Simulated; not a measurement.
# Simulated STM of Au(110)-(2x1)-La, longbridge site, part 2 of 3

Wanted: filled- and empty-state images of Au(110)-(2x1)-La, longbridge site.

Plane-wave DFT, PBE, built-in PAW (the session's first sound run).

So far, work function, upper face (eV): step 2 (relaxing the slab) 2.63.

## Step 3: Images and spectra

This step: plane-wave DFT, PBE, built-in PAW; Tersoff-Hamann images.

In the Tersoff-Hamann model the current follows the density of the states between the Fermi level and the bias, at the tip's place. That density is a faint tail, so the mesh is dense, empty bands are added and converged tightly, and narrow windows give the spectrum.

The input, input.yaml:

```yaml
crystal:
  lattice:
    - [4.08, 0.0, 0.0]
    - [0.0, 5.7699913345, 0.0]
    - [0.0, 0.0, 25.6114515225]
  atoms:
    - { symbol: Au, position: [0.0, 0.0, 0.3318827905] }
    - { symbol: Au, position: [0.0, 0.5, 0.3318827905] }
    - { symbol: Au, position: [0.5, 0.25, 0.3882051677] }
    - { symbol: Au, position: [0.5, 0.75, 0.3882051677] }
    - { symbol: Au, position: [0.0, 0.0, 0.4464390689] }
    - { symbol: Au, position: [0.0, 0.5, 0.4522548264] }
    - { symbol: Au, position: [0.5, 0.260330705, 0.5106845283] }
    - { symbol: Au, position: [0.5, 0.739669295, 0.5106845283] }
    - { symbol: Au, position: [0.0, 0.0, 0.5576001407] }
    - { symbol: Au, position: [0.0, 0.5, 0.6206596924] }
    - { symbol: La, position: [0.5, 0.0, 0.6355038111] }
kpoints:
  mp_grid: { grid: [14, 10, 1] }
hamiltonian:
  xc: pbe
scf:
  occupations: { method: fermi_dirac, width: 0.05 }
  convergence: { dr2_threshold: 1.0e-09 }
  n_extra_bands: 23
efield:
  axis: 3
  dipole_correction: true
  ramp_position: 0.97
  ramp_width: 0.06
output:
  band_densities:
    - { e_range: [-0.2, 0] }
    - { e_range: [-0.7, 0] }
    - { e_range: [-1.5, 0] }
    - { e_range: [0, 0.2] }
    - { e_range: [0, 0.7] }
    - { e_range: [0, 1.5] }
    - { e_range: [-2.0, -1.8] }
    - { e_range: [-1.8, -1.6] }
    - { e_range: [-1.6, -1.4] }
    - { e_range: [-1.4, -1.2] }
    - { e_range: [-1.2, -1.0] }
    - { e_range: [-1.0, -0.8] }
    - { e_range: [-0.8, -0.6] }
    - { e_range: [-0.6, -0.4] }
    - { e_range: [-0.4, -0.2] }
    - { e_range: [0.2, 0.4] }
    - { e_range: [0.4, 0.6] }
    - { e_range: [0.6, 0.8] }
    - { e_range: [0.8, 1.0] }
    - { e_range: [1.0, 1.2] }
    - { e_range: [1.2, 1.4] }
    - { e_range: [1.4, 1.6] }
    - { e_range: [1.6, 1.8] }
    - { e_range: [1.8, 2.0] }
  band_residual_tolerance: 0.0001
  dos: { projected: true, e_range: [-5, 4] }
  write_potential: true
  write_density: true
  volumetric_format: npy
```

Run with:

```console
$ dft run input.yaml --threads 4 --pin off --max-ram 6144MiB --backend cpu --events-out ev --progress --plain --runs-dir out
```

Numbers of over 12 decimals in the logs are rounded to 6 here.

The program printed:

```text
La: projections on atomic orbitals take those of the free atom [Kr 4d10] 4f0 5s2 5p6 5d1 6s2, of charge +0.00 (hamiltonian.pseudopotentials.projection_atoms); the dataset's partial waves leave at most 1.9e-5 of an orbital's norm unspanned inside its sphere
[...]
Crystal: 11 atoms, lattice volume = 602.934 Å³
Basis set: ecut = 420 eV, 11791 PW (Γ)
Bands: 124, of which v1, the nominal top of the filled ones, is band 101 counted from 1 (100 counted from 0)
Symmetry: 4 space group operations
[...]
k-points: 48 of 140
[...]
SCF iter   1: F=—  HF=-137742.008924 eV  |F-HF|=—  |Δ(HF+E_count)|=         —  Δρ=2.10e-3  dr2=1.54e-1  ethr=1.77e-3  p=0.248 e·Å  D=7.43e-2 V/Å  ΔV_dip=-1.90 eV  dr2_dipole=1.55e-2  V_vac-E_F(+/−)=2.76/4.66 eV  ⟨swp⟩=7.1  Hψ=23648  notcnv=0  defer=62
[...]
SCF iter  11: F=-137742.023369 eV  HF=-137742.023369 eV  |F-HF|=3.20e-10  |Δ(HF+E_count)|=   1.78e-9  Δρ=1.81e-7  dr2=2.67e-10  ethr=1.00e-12  p=0.303 e·Å  D=9.09e-2 V/Å  ΔV_dip=-2.33 eV  dr2_dipole=2.64e-11  V_vac-E_F(+/−)=2.67/4.99 eV  ⟨swp⟩=17.7  Hψ=21001  notcnv=0
SCF 1 converged in 11 iterations: F = -137742.023369 eV  dr2 = 2.67e-10
[...]
NSCF: frozen V_eff on 47 k-points
efield: sawtooth ramp at fractional position 0.9700 (kept from the solve that this one continues, or follows in the run), width 0.0600; the density the first Hamiltonian is built on has a dipole p = 0.303 e·Å; the dipole correction subtracts the counter field D = 9.09e-2 V/Å, which shifts the + side's vacuum level by -2.33 eV against the − side's; the planar-averaged density in the ramp window peaks in size at 4.8e-6 e/Å³
WARN: The output density's exchange-correlation potential varies sharply where the density is thin. Do not read a vacuum level from v_tot or v_xc, or from such a field of the output density. On a cell that repeats whose density bears no net charge and no dipole along the vacuum's axis use v_es (v_loc + v_h of the components); under efield.dipole_correction with no amplitude use v_es + v_field, which holds any externa [...]
SCF converged after 11 iterations
Free energy (F): -137742.023369 eV
[...]
Internal energy: -137741.989194 eV  (E = F + TS)
E sigma→0 (E₀):  -137742.006282 eV
Entropy (-TS):   -0.034175 eV (-3.107 meV/atom)
Fermi energy:    3.958850 eV
Dipole field:    D = 0.090867 V/Å  (p = 0.302771 e·Å, saw-weighted, corrected)
Work function:   Φ+ = 2.6672 eV   Φ− = 4.9945 eV
[...]
--- Band table (eV; the first three rows and the last of 48) ---
  k-point 0: bands = [... 97 lower, 2.7159, 3.7504, 4.1177, 4.3130, 4.6047, 4.6296, 4.6712, 4.8494, ... 19 higher]
  k-point 1: bands = [... 97 lower, 2.6860, 3.3192, 3.6516, 4.0750, 4.5661, 4.7622, 4.8217, 4.9159, ... 19 higher]
  k-point 2: bands = [... 97 lower, 2.4066, 2.7321, 3.0906, 3.6733, 4.5722, 4.7176, 4.8590, 4.9202, ... 19 higher]
  k-point 47: bands = [... 97 lower, 2.7845, 2.9525, 3.1848, 3.8474, 4.3010, 4.3632, 4.3869, 4.9149, ... 19 higher]
--- Band densities, each state counted as filled ---
  window                                       electrons  max residual (eV)  cut levels
  e_range: [-0.2, 0]                            0.785714             3.1e-6           0
  e_range: [-0.7, 0]                            2.714286             3.1e-6           0
  e_range: [-1.5, 0]                            5.914286             3.1e-6           0
  e_range: [0, 0.2]                             1.142857             2.4e-5           0
  e_range: [0, 0.7]                             3.728571             5.0e-5           0
  e_range: [0, 1.5]                            21.271429             5.0e-5           0
  e_range: [-2, -1.8]                           4.100000             1.4e-6           0
  e_range: [-1.8, -1.6]                         3.014286             1.3e-6           0
  e_range: [-1.6, -1.4]                         0.942857             1.3e-6           0
  e_range: [-1.4, -1.2]                         1.000000             1.2e-6           0
  e_range: [-1.2, -1]                           0.642857             1.2e-6           0
  e_range: [-1, -0.8]                           0.942857             1.2e-6           0
  e_range: [-0.8, -0.6]                         0.557143             1.2e-6           0
  e_range: [-0.6, -0.4]                         0.957143             1.2e-6           0
  e_range: [-0.4, -0.2]                         0.657143             1.1e-6           0
  e_range: [0.2, 0.4]                           1.014286             2.8e-5           0
  e_range: [0.4, 0.6]                           1.000000             5.0e-5           0
  e_range: [0.6, 0.8]                           1.614286             4.9e-5           0
  e_range: [0.8, 1]                             6.128571             4.9e-5           0
  e_range: [1, 1.2]                             7.814286             4.2e-5           0
  e_range: [1.2, 1.4]                           2.142857             4.8e-5           0
  e_range: [1.4, 1.6]                           1.171429             3.0e-5           0
  e_range: [1.6, 1.8]                           1.914286             2.3e-5           0
  e_range: [1.8, 2]                             1.671429             3.6e-6           0
```

Elapsed: 5.7 min, on 4 threads of Arm Neoverse V1, shared host; peak memory 4.1 GiB; 23 min of CPU time.

This step gave:

```
energy at zero smearing        : -137742.0063 eV
work function, upper face      : 2.667 eV
work function, lower face      : 4.994 eV
dipole along the normal        : 0.3028 e·Å
decay constant at -0.2 V       : 0.8597 Å⁻¹
decay constant at -0.7 V       : 0.8790 Å⁻¹
decay constant at -1.5 V       : 0.9255 Å⁻¹
decay constant at +0.2 V       : 0.8751 Å⁻¹
decay constant at +0.7 V       : 0.7299 Å⁻¹
decay constant at +1.5 V       : 0.6287 Å⁻¹
step between the vacuum levels : -2.327 eV
```

Tip height over the top atom over a1 and a2. Constant current at the density 5.762e-05 e/Å^3, sample bias +0.2 V.

Ten even steps from '_' (3.02 Å) to '@' (3.83 Å):
```
@@@@@@@@@@@@@@%%%%%%%%##################%%%%%%%%@@@@@@@@@@@@
@@@@@@@@@@%%%%%%%%########**********########%%%%%%%%@@@@@@@@
%%%%%%%%%%%%########******++++++++++******########%%%%%%%%%%
##############******++++++==========++++++******############
************++++++======--------------======++++++**********
++++++++++++======------::::::::::::::------======++++++++++
==========--------::::..................::::--------========
----------::::::::......______________......::::::::--------
::::::::::::::......______________________......::::::::::::
::::::::::::........______________________........::::::::::
::::::::::::::......______________________......::::::::::::
----------::::::::......______________......::::::::--------
==========--------::::..................::::--------========
++++++++++++======------::::::::::::::------======++++++++++
************++++++======--------------======++++++**********
##############******++++++==========++++++******############
%%%%%%%%%%%%########******++++++++++******########%%%%%%%%%%
@@@@@@@@@@%%%%%%%%########**********########%%%%%%%%@@@@@@@@
@@@@@@@@@@@@@@%%%%%%%%##################%%%%%%%%@@@@@@@@@@@@
@@@@@@@@@@@@@@@@%%%%%%##################%%%%%%@@@@@@@@@@@@@@
```
Columns: a1 from 0 to 0.967; rows upwards: a2 from 0 to 0.95.

Tip height over the top atom over a1 and a2. Constant current at the density 5.104e-04 e/Å^3, sample bias +0.7 V.

Ten even steps from '_' (2.93 Å) to '@' (3.85 Å):
```
@@@@@@@@@@@@@@@@%%%%%%%%##############%%%%%%%%@@@@@@@@@@@@@@
@@@@@@@@@@@@%%%%%%%%######################%%%%%%%%@@@@@@@@@@
%%%%%%%%%%%%%%%%########**************########%%%%%%%%%%%%%%
################********++++++++++++++********##############
**************++++++++++==============++++++++++************
++++++++++++==========------------------==========++++++++++
======------------::::::::::::::::::::::::::------------====
::::::::::::::::..............__..............::::::::::::::
..................__________________________................
..............__________________________________............
..................__________________________................
::::::::::::::::..............__..............::::::::::::::
======------------::::::::::::::::::::::::::------------====
++++++++++++==========------------------==========++++++++++
**************++++++++++==============++++++++++************
################********++++++++++++++********##############
%%%%%%%%%%%%%%%%########**************########%%%%%%%%%%%%%%
@@@@@@@@@@@@%%%%%%%%######################%%%%%%%%@@@@@@@@@@
@@@@@@@@@@@@@@@@%%%%%%%%##############%%%%%%%%@@@@@@@@@@@@@@
@@@@@@@@@@@@@@@@%%%%%%%%%%##########%%%%%%%%%%@@@@@@@@@@@@@@
```
Columns: a1 from 0 to 0.967; rows upwards: a2 from 0 to 0.95.

Tip height over the top atom over a1 and a2. Constant current at the density 4.206e-03 e/Å^3, sample bias +1.5 V.

Ten even steps from '_' (2.16 Å) to '@' (3.89 Å):
```
@@@@@@@@@@@@@@@@@@@@@@@@@@@@@@@@@@@@@@@@@@@@@@@@@@@@@@@@@@@@
@@@@@@@@@@@@@@@@@@@@@@@@@@@@@@@@@@@@@@@@@@@@@@@@@@@@@@@@@@@@
@@@@@@@@@@@@@@@@@@@@@@@@@@@@@@@@@@@@@@@@@@@@@@@@@@@@@@@@@@@@
%%%%%%%%%%%%%%%%%%%%%%%%%%%%%%%%%%%%%%%%%%%%%%%%%%%%%%%%%%%%
############################################################
************************************************************
========================++++++++++++++======================
------------------------------------------------------------
......................::::::::::::::::::....................
________________..............................______________
......................::::::::::::::::::....................
------------------------------------------------------------
========================++++++++++++++======================
************************************************************
############################################################
%%%%%%%%%%%%%%%%%%%%%%%%%%%%%%%%%%%%%%%%%%%%%%%%%%%%%%%%%%%%
@@@@@@@@@@@@@@@@@@@@@@@@@@@@@@@@@@@@@@@@@@@@@@@@@@@@@@@@@@@@
@@@@@@@@@@@@@@@@@@@@@@@@@@@@@@@@@@@@@@@@@@@@@@@@@@@@@@@@@@@@
@@@@@@@@@@@@@@@@@@@@@@@@@@@@@@@@@@@@@@@@@@@@@@@@@@@@@@@@@@@@
@@@@@@@@@@@@@@@@@@@@@@@@@@@@@@@@@@@@@@@@@@@@@@@@@@@@@@@@@@@@
```
Columns: a1 from 0 to 0.967; rows upwards: a2 from 0 to 0.95.

Tip height over the top atom over a1 and a2. Constant current at the density 5.516e-05 e/Å^3, sample bias -0.2 V.

Ten even steps from '0' (3.12 Å) to '9' (3.75 Å):
```
999999988888777777788888999999
999998888877777777777888889999
888888877776666666667777888888
777777766665555555556666777777
666666655554444444445555666666
555555444433333333333444455555
444444333222221112222233344444
333333222211110001111222233333
332222211110000000001111222223
222222211100000000000111222222
332222211110000000001111222223
333333222211110001111222233333
444444333222221112222233344444
555555444433333333333444455555
666666655554444444445555666666
777777766665555555556666777777
888888877776666666667777888888
999998888877777777777888889999
999999988888777777788888999999
999999998888877777888889999999
```
Columns: a1 from 0 to 0.967; rows upwards: a2 from 0 to 0.95.

Density over a1 and a2. Constant height 3.5 Å over the top atom, sample bias +0.2 V.

Values in units of 1e-4 e/Å³, 12 rows by 16 columns, each cell a mean:
```
1.0 1.0 1.0 0.9 0.8 0.8 0.7 0.7 0.7 0.7 0.7 0.8 0.9 0.9 1.0 1.0
0.9 0.9 0.8 0.8 0.7 0.7 0.6 0.6 0.6 0.6 0.6 0.7 0.7 0.8 0.8 0.9
0.7 0.7 0.7 0.6 0.6 0.5 0.5 0.5 0.5 0.5 0.5 0.5 0.6 0.6 0.7 0.7
0.5 0.5 0.5 0.5 0.4 0.4 0.4 0.4 0.4 0.4 0.4 0.4 0.4 0.5 0.5 0.5
0.4 0.4 0.4 0.4 0.4 0.3 0.3 0.3 0.3 0.3 0.3 0.3 0.4 0.4 0.4 0.4
0.4 0.4 0.4 0.3 0.3 0.3 0.3 0.3 0.3 0.3 0.3 0.3 0.3 0.4 0.4 0.4
0.4 0.4 0.4 0.4 0.3 0.3 0.3 0.3 0.3 0.3 0.3 0.3 0.4 0.4 0.4 0.4
0.5 0.5 0.5 0.4 0.4 0.4 0.3 0.3 0.3 0.3 0.4 0.4 0.4 0.4 0.5 0.5
0.6 0.6 0.6 0.5 0.5 0.5 0.4 0.4 0.4 0.4 0.4 0.5 0.5 0.6 0.6 0.6
0.8 0.8 0.8 0.7 0.7 0.6 0.6 0.5 0.5 0.5 0.6 0.6 0.7 0.7 0.8 0.8
1.0 1.0 0.9 0.9 0.8 0.7 0.7 0.6 0.6 0.7 0.7 0.8 0.8 0.9 0.9 1.0
1.1 1.0 1.0 0.9 0.9 0.8 0.7 0.7 0.7 0.7 0.8 0.8 0.9 1.0 1.0 1.1
```
Columns: a1 from 0 to 0.967; rows upwards: a2 from 0 to 0.95.

The local density of states 4 A over the top atom by energy, zero at the Fermi level; values in e/(Å³ eV):

```csv
energy (eV),mean over the cell,over La (atom 11)
-1.90,2.5e-5,1.5e-5
-1.70,1.8e-5,1.2e-5
-1.50,2.3e-5,1.8e-5
-1.30,4.2e-5,2.6e-5
-1.10,3.8e-5,1.9e-5
-0.90,5.5e-5,4.3e-5
-0.70,4.3e-5,3.4e-5
-0.50,1.2e-4,1.0e-4
-0.30,1.1e-4,1.2e-4
-0.10,1.2e-4,1.4e-4
0.10,1.2e-4,1.5e-4
0.30,2.1e-4,2.8e-4
0.50,4.3e-4,5.3e-4
0.70,0.00132,0.00163
0.90,0.00341,0.00555
1.10,0.00160,0.00232
1.30,0.00390,0.00702
1.50,8.9e-4,0.00122
1.70,0.00112,0.00161
1.90,0.00264,0.00462
```

States from -0.7 to 0 eV. Table of planar mean of the window's density by height over the top atom:

```csv
height over the top atom (Å),planar mean of the window's density (e/Å³)
1.50,0.00422
1.75,0.00299
2.00,0.00208
2.25,0.00142
2.50,9.5e-4
2.75,6.3e-4
3.00,4.2e-4
3.25,2.7e-4
3.50,1.8e-4
3.75,1.2e-4
4.00,7.5e-5
4.25,4.8e-5
4.50,3.1e-5
4.75,2.0e-5
5.00,1.2e-5
5.25,7.8e-6
5.50,4.9e-6
5.75,3.1e-6
6.00,2.0e-6
6.25,1.2e-6
6.50,7.7e-7
6.75,4.8e-7
7.00,3.0e-7
7.25,1.9e-7
```

Projected DOS per atom over height of the atomic layer and energy from the Fermi level. Layers: Au2 Au2 Au2 Au2 Au LaAu from below.

Values in states/eV, 22 rows by 6 columns, each cell a mean:
```
 0.1  0.2  0.2  0.2  0.1  0.6
 0.1  0.1  0.2  0.2  0.2  0.8
 0.1  0.1  0.1  0.1  0.1  0.8
 0.1  0.2  0.1  0.2  0.1  0.9
 0.2  0.2  0.1  0.2  0.2  1.6
 0.3  0.3  0.2  0.2  0.3  2.5
 0.2  0.2  0.2  0.1  0.3  5.2
 0.3  0.3  0.2  0.2  0.3 13.0
 0.3  0.3  0.2  0.2  0.2  1.3
 0.3  0.3  0.3  0.3  0.1  0.8
 0.3  0.3  0.3  0.3  0.1  0.6
 0.3  0.2  0.3  0.3  0.2  0.4
 0.4  0.3  0.3  0.3  0.4  0.6
 1.1  0.9  0.7  0.6  0.3  0.5
 3.6  2.7  2.0  1.3  0.5  0.7
 4.0  2.1  2.3  2.7  0.7  0.9
 2.6  2.1  2.1  3.1  1.5  5.1
 2.9  2.1  2.3  2.6  1.2  4.7
 2.6  1.7  2.4  2.8  1.8  1.7
 2.5  2.0  2.3  2.5  2.0  0.7
 2.0  2.4  1.9  2.1  2.4  0.4
 1.6  2.7  2.0  1.8  3.6  0.3
```
Columns: height of the atomic layer (Å) from 8.5 to 16.1 (not evenly spaced); rows upwards: energy from the Fermi level (eV) from -4.97 to 3.92.

Band density in the cb plane at fractional x = 0.500, with atoms of Au and La within 0.2 Å of it.

Ten steps, logarithmic in the rise over the least value, from '0' (0.00 × 1e-2 Å⁻³) to '9' (2.13 × 1e-2 Å⁻³), each cell a mean:
```
34455555543334455566678876543211000000000000
34556776543346655666677775443210000000000000
34567886643467876666666655432210000000000000
34568997544468986665544444322110000000000000
34457886444568976655443333221110000000000000
34446765444566766654333332221100000000000000
44444444434455555544333322221100000000000000
44444444434455555543332222221100000000000000
44445554444456666554333332221100000000000000
34457876444567876654433333221100000000000000
34468997544468986665444333322110000000000000
34568996543468986665555554332110000000000000
34567876543357766666667765432210000000000000
34455666543345555566677876543211000000000000
34445555443334445566668876543211000000000000
```
Columns run along c (16.0 Å, from fractional 0.32 to 0.94 of the cell), rows up along b (5.8 Å). Atoms in or near the plane, at fractional coordinates: Au at (0.39, 0.25), Au at (0.39, 0.75), Au at (0.51, 0.26), Au at (0.51, 0.74), La at (0.64, 0.00).

(Part 2 of 3 ends here.)

[Logs are printed without paths, hosts, clocks, repeated set-up lines and the standing remarks that a program may print on its own settings, such as how far it seeks lower states.]

[Hosts, paths, dates, database ids (printed as entryN), source tags and the programs' standing remarks are cut or masked in the printed files.]
